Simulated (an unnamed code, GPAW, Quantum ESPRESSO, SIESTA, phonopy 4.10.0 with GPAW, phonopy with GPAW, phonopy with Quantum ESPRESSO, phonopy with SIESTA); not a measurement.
# Li3SCl (Pm-3m): modes at Γ in several programs, part 2 of 2

Is this structure of Li3SCl (Pm-3m) stable at the zone centre, and do the programs agree?

Quantum ESPRESSO 7.5; DFT PBE, scalar-relativistic, plane waves, PseudoDojo norm-conserving pseudopotentials (first level; the others are named where they enter).

So far, highest optical zone-centre mode (no LO-TO term) (cm⁻¹): step 5 (from forces to phonons, Quantum ESPRESSO PBE (own cell)) 561; step 8 (from forces to phonons, SIESTA PBE DZP (own cell)) 594.

The structure was built from a prototype and need not be the compound's stable phase.

**10. Displaced cells, GPAW PBE dzp**

Atomic orbitals (dzp) on a grid make a smaller and less complete basis than plane waves.

This step: DFT PBE, scalar-relativistic, numerical atomic orbitals (dzp), GPAW PAW setups (GPAW 26.7.0).

The input, forces.py:

```python
import os
import numpy as np
from ase.io import read, write
from gpaw import GPAW, FermiDirac
from glob import glob
from ase.parallel import parprint, world

def calculator(label):
    return GPAW(mode='lcao', basis='dzp', h=0.14, xc='PBE', kpts={'size': (4, 4, 4), 'gamma': True},
                occupations=FermiDirac(0.01), convergence={'density': 1e-7}, maxiter=200, txt=label + '.txt')

forces = []
for name in sorted(glob('POSCAR-*')):
    atoms = read(name, format='vasp')
    atoms.calc = calculator(name.replace('POSCAR', 'disp'))
    forces.append(atoms.get_forces())
    parprint(name, 'energy', round(atoms.get_potential_energy(), 6), 'eV  largest force', round(float(abs(forces[-1]).max()), 5), 'eV/A', flush=True)
if world.rank == 0:
    np.save('forces.npy', np.array(forces))
```

The input, POSCAR:

```
Cl S  Li
 1.0000000000000000
     4.5924936000000027    0.0000000000000000    0.0000000000000000
     0.0000000000000000    4.5924936000000027    0.0000000000000000
     0.0000000000000000    0.0000000000000000    4.5924936000000027
 Cl  S   Li 
   1   1   3
Direct
  0.0000000000000000  0.0000000000000000  0.0000000000000000
  0.5000000000000000  0.5000000000000000  0.5000000000000000
  0.5000000000000000  0.5000000000000000  0.0000000000000000
  0.5000000000000000  0.0000000000000000  0.5000000000000000
  0.0000000000000000  0.5000000000000000  0.5000000000000000
```

The input, displace.py:

```python
import phonopy
from phonopy.interface.calculator import read_crystal_structure, write_supercells_with_displacements

cell, info = read_crystal_structure('POSCAR', interface_mode='vasp')
ph = phonopy.Phonopy(cell, supercell_matrix=[1, 1, 1], primitive_matrix='P')
ph.generate_displacements(distance=0.01)
write_supercells_with_displacements('vasp', ph.supercell, ph.supercells_with_displacements)
ph.save('phonopy_disp.yaml')
print(len(ph.supercells_with_displacements), 'displaced supercells of', len(ph.supercell), 'atoms')
```

Run with:

```bash
$ python displace.py
$ mpirun -n 2 gpaw python forces.py
```

Worked out from the results:

| Property | Result |
| --- | --- |
| net force left over, by displaced cell | 0.04101, 0.02533, 0.00184 eV/Å |

The largest force components lie between 0.040 and 0.11 eV/Å. The forces don't sum to zero: up to 0.041 eV/Å is left over, a ripple of the grid that the frequencies inherit.

**11. Force constants by phonopy, GPAW PBE dzp**

The input, phonons.py:

```python
import numpy as np
import phonopy

ph = phonopy.load('phonopy_disp.yaml', produce_fc=False, is_nac=False)
f = np.load('forces.npy')
ph.forces = f - f.mean(axis=1, keepdims=True)
ph.produce_force_constants()
ph.symmetrize_force_constants()
ph.run_qpoints([[0, 0, 0]])
print('THz', np.round(ph.qpoints.frequencies[0], 3))
ph.set_irreps([0, 0, 0], degeneracy_tolerance=0.05)
ph.show_irreps()
```

Run with:

```bash
$ python phonons.py
```

Worked out from the results:

- highest optical zone-centre mode (no LO-TO term): 618.5 cm⁻¹
- lowest optical zone-centre mode: -237.1 cm⁻¹

No LO-TO term; unit eigenvectors of the mass-weighted matrix. The modes at Γ (shares of kinetic energy by element, %) (negative means imaginary):

```csv
mode,frequency (cm⁻¹),symmetry,Cl %,S %,Li %
1,-237.1,T1u,44,3,53
2,-237.1,T1u,44,3,53
3,-237.1,T1u,44,3,53
4,-143.3,T2u,0,0,100
5,-143.3,T2u,0,0,100
6,-143.3,T2u,0,0,100
7,0.0,T1u,40,36,24
8,0.0,T1u,40,36,24
9,0.0,T1u,40,36,24
10,191.3,T1u,16,42,42
11,191.3,T1u,16,42,42
12,191.3,T1u,16,42,42
13,618.5,T1u,0,19,81
14,618.5,T1u,0,19,81
15,618.5,T1u,0,19,81
```

Displacements in mode 3 (-237.1 cm⁻¹), the largest set to 1:
```
Cl1  0.01  0.48  0.58
S2   0.00 -0.13 -0.16
Li3 -0.01 -0.82 -0.24
Li4 -0.01 -0.20 -1.00
Li5  0.00 -0.82 -1.00
```

Displacements in mode 4 (-143.3 cm⁻¹), the largest set to 1:
```
Cl1  0.00  0.00  0.00
S2   0.00  0.00  0.00
Li3  0.00 -0.02  0.00
Li4  0.00  0.00  1.00
Li5  0.00  0.02 -1.00
```

The highest optical mode goes from 561 cm⁻¹ in the first level to 619 cm⁻¹ in the same cell.

**12. The two compared: Quantum ESPRESSO PBE PseudoDojo 66 (own cell) and GPAW PBE dzp**

Worked out from the results:

```yaml
root_mean_square_difference: 55.15 cm⁻¹
largest_difference: 89.81 cm⁻¹
```

Optical modes, paired by symmetry label. Frequencies side by side, by row:

```
q (reciprocal lattice)  mode  Quantum ESPRESSO PBE PseudoDojo 66 (own cell) (cm⁻¹)  GPAW PBE dzp (cm⁻¹)
                 0 0 0     1                                                -147.3               -237.1
                 0 0 0     2                                                -147.3               -237.1
                 0 0 0     3                                                -147.3               -237.1
                 0 0 0     4                                                -122.6               -143.3
                 0 0 0     5                                                -122.6               -143.3
                 0 0 0     6                                                -122.6               -143.3
                 0 0 0    10                                                 173.3                191.3
                 0 0 0    11                                                 173.3                191.3
                 0 0 0    12                                                 173.3                191.3
                 0 0 0    13                                                 560.7                618.5
                 0 0 0    14                                                 560.7                618.5
                 0 0 0    15                                                 560.7                618.5
```

The largest difference on the solved modes is 89.8 cm⁻¹, 16 % of the first level's highest frequency, on a mode that goes from 147i to 237i cm⁻¹.

**13. The ladder**

Results are set side by side.

Optical modes at the zone centre, no LO-TO term. Levels:

```csv
level,volume (Å³/atom),highest (cm⁻¹),median (cm⁻¹),lowest optical (cm⁻¹),imaginary modes
Quantum ESPRESSO PBE PseudoDojo 66 (own cell),19.37,560.7,25.3,-147.3,6
SIESTA PBE DZP (own cell),19.4,594.3,24.2,-131.8,6
GPAW PBE dzp,19.37,618.5,24,-237.1,6
```

The highest mode spans 560.7 to 618.5 cm⁻¹ over the rows.

**14. Outcome**

```yaml
space_group_after_relaxation: Pm-3m
highest_and_lowest_optical_mode_quantum_espresso_pbe_pseudodojo_66_own_cell: 561 and -147 cm⁻¹
highest_and_lowest_optical_mode_siesta_pbe_dzp_own_cell: 594 and -132 cm⁻¹
highest_and_lowest_optical_mode_gpaw_pbe_dzp: 618 and -237 cm⁻¹
highest_optical_zone_centre_mode_no_lo_to_term_first_level: 560.7 cm⁻¹
```

What this shows: With Quantum ESPRESSO PBE the optical modes of Li3SCl at the zone centre run from 147i to 561 cm⁻¹, so the structure is a saddle point at this level. Without the LO-TO term the highest polar mode is the transverse one. In the first level's cell, GPAW PBE dzp misses Quantum ESPRESSO PBE PseudoDojo 66 by 9.8 % of its highest frequency (root mean square). Each in its own relaxed cell, SIESTA PBE DZP misses Quantum ESPRESSO PBE PseudoDojo 66 by 3.3 % of its highest frequency (root mean square). SIESTA PBE DZP (own cell) and GPAW PBE dzp stand 10.0 % apart by the same measure. Imaginary modes count as negative numbers here; near zero a small change of the force constants moves a frequency far, so these shares overstate differences in soft modes and another measure could rank the levels otherwise. The forces of GPAW PBE dzp don't sum to zero, a ripple of the grid, which takes part in the differences above. Every level has imaginary modes at the zone centre, so this structure is a saddle point. No LO-TO term was added to the displaced-cell results, so polar modes near Γ lack their splitting. These are harmonic frequencies at zero temperature: anharmonic shifts and linewidths and thermal expansion are left out. The structure is a hypothetical one, built on a prototype.

[Host names and launcher messages were left out of these logs when they were recorded.]

[Logs are printed without paths, hosts, clocks, repeated set-up lines and the standing remarks that a program may print on its own settings, such as how far it seeks lower states.]

[Hosts, paths, dates, database ids (printed as entryN), source tags and the programs' standing remarks are cut or masked in the printed files.]
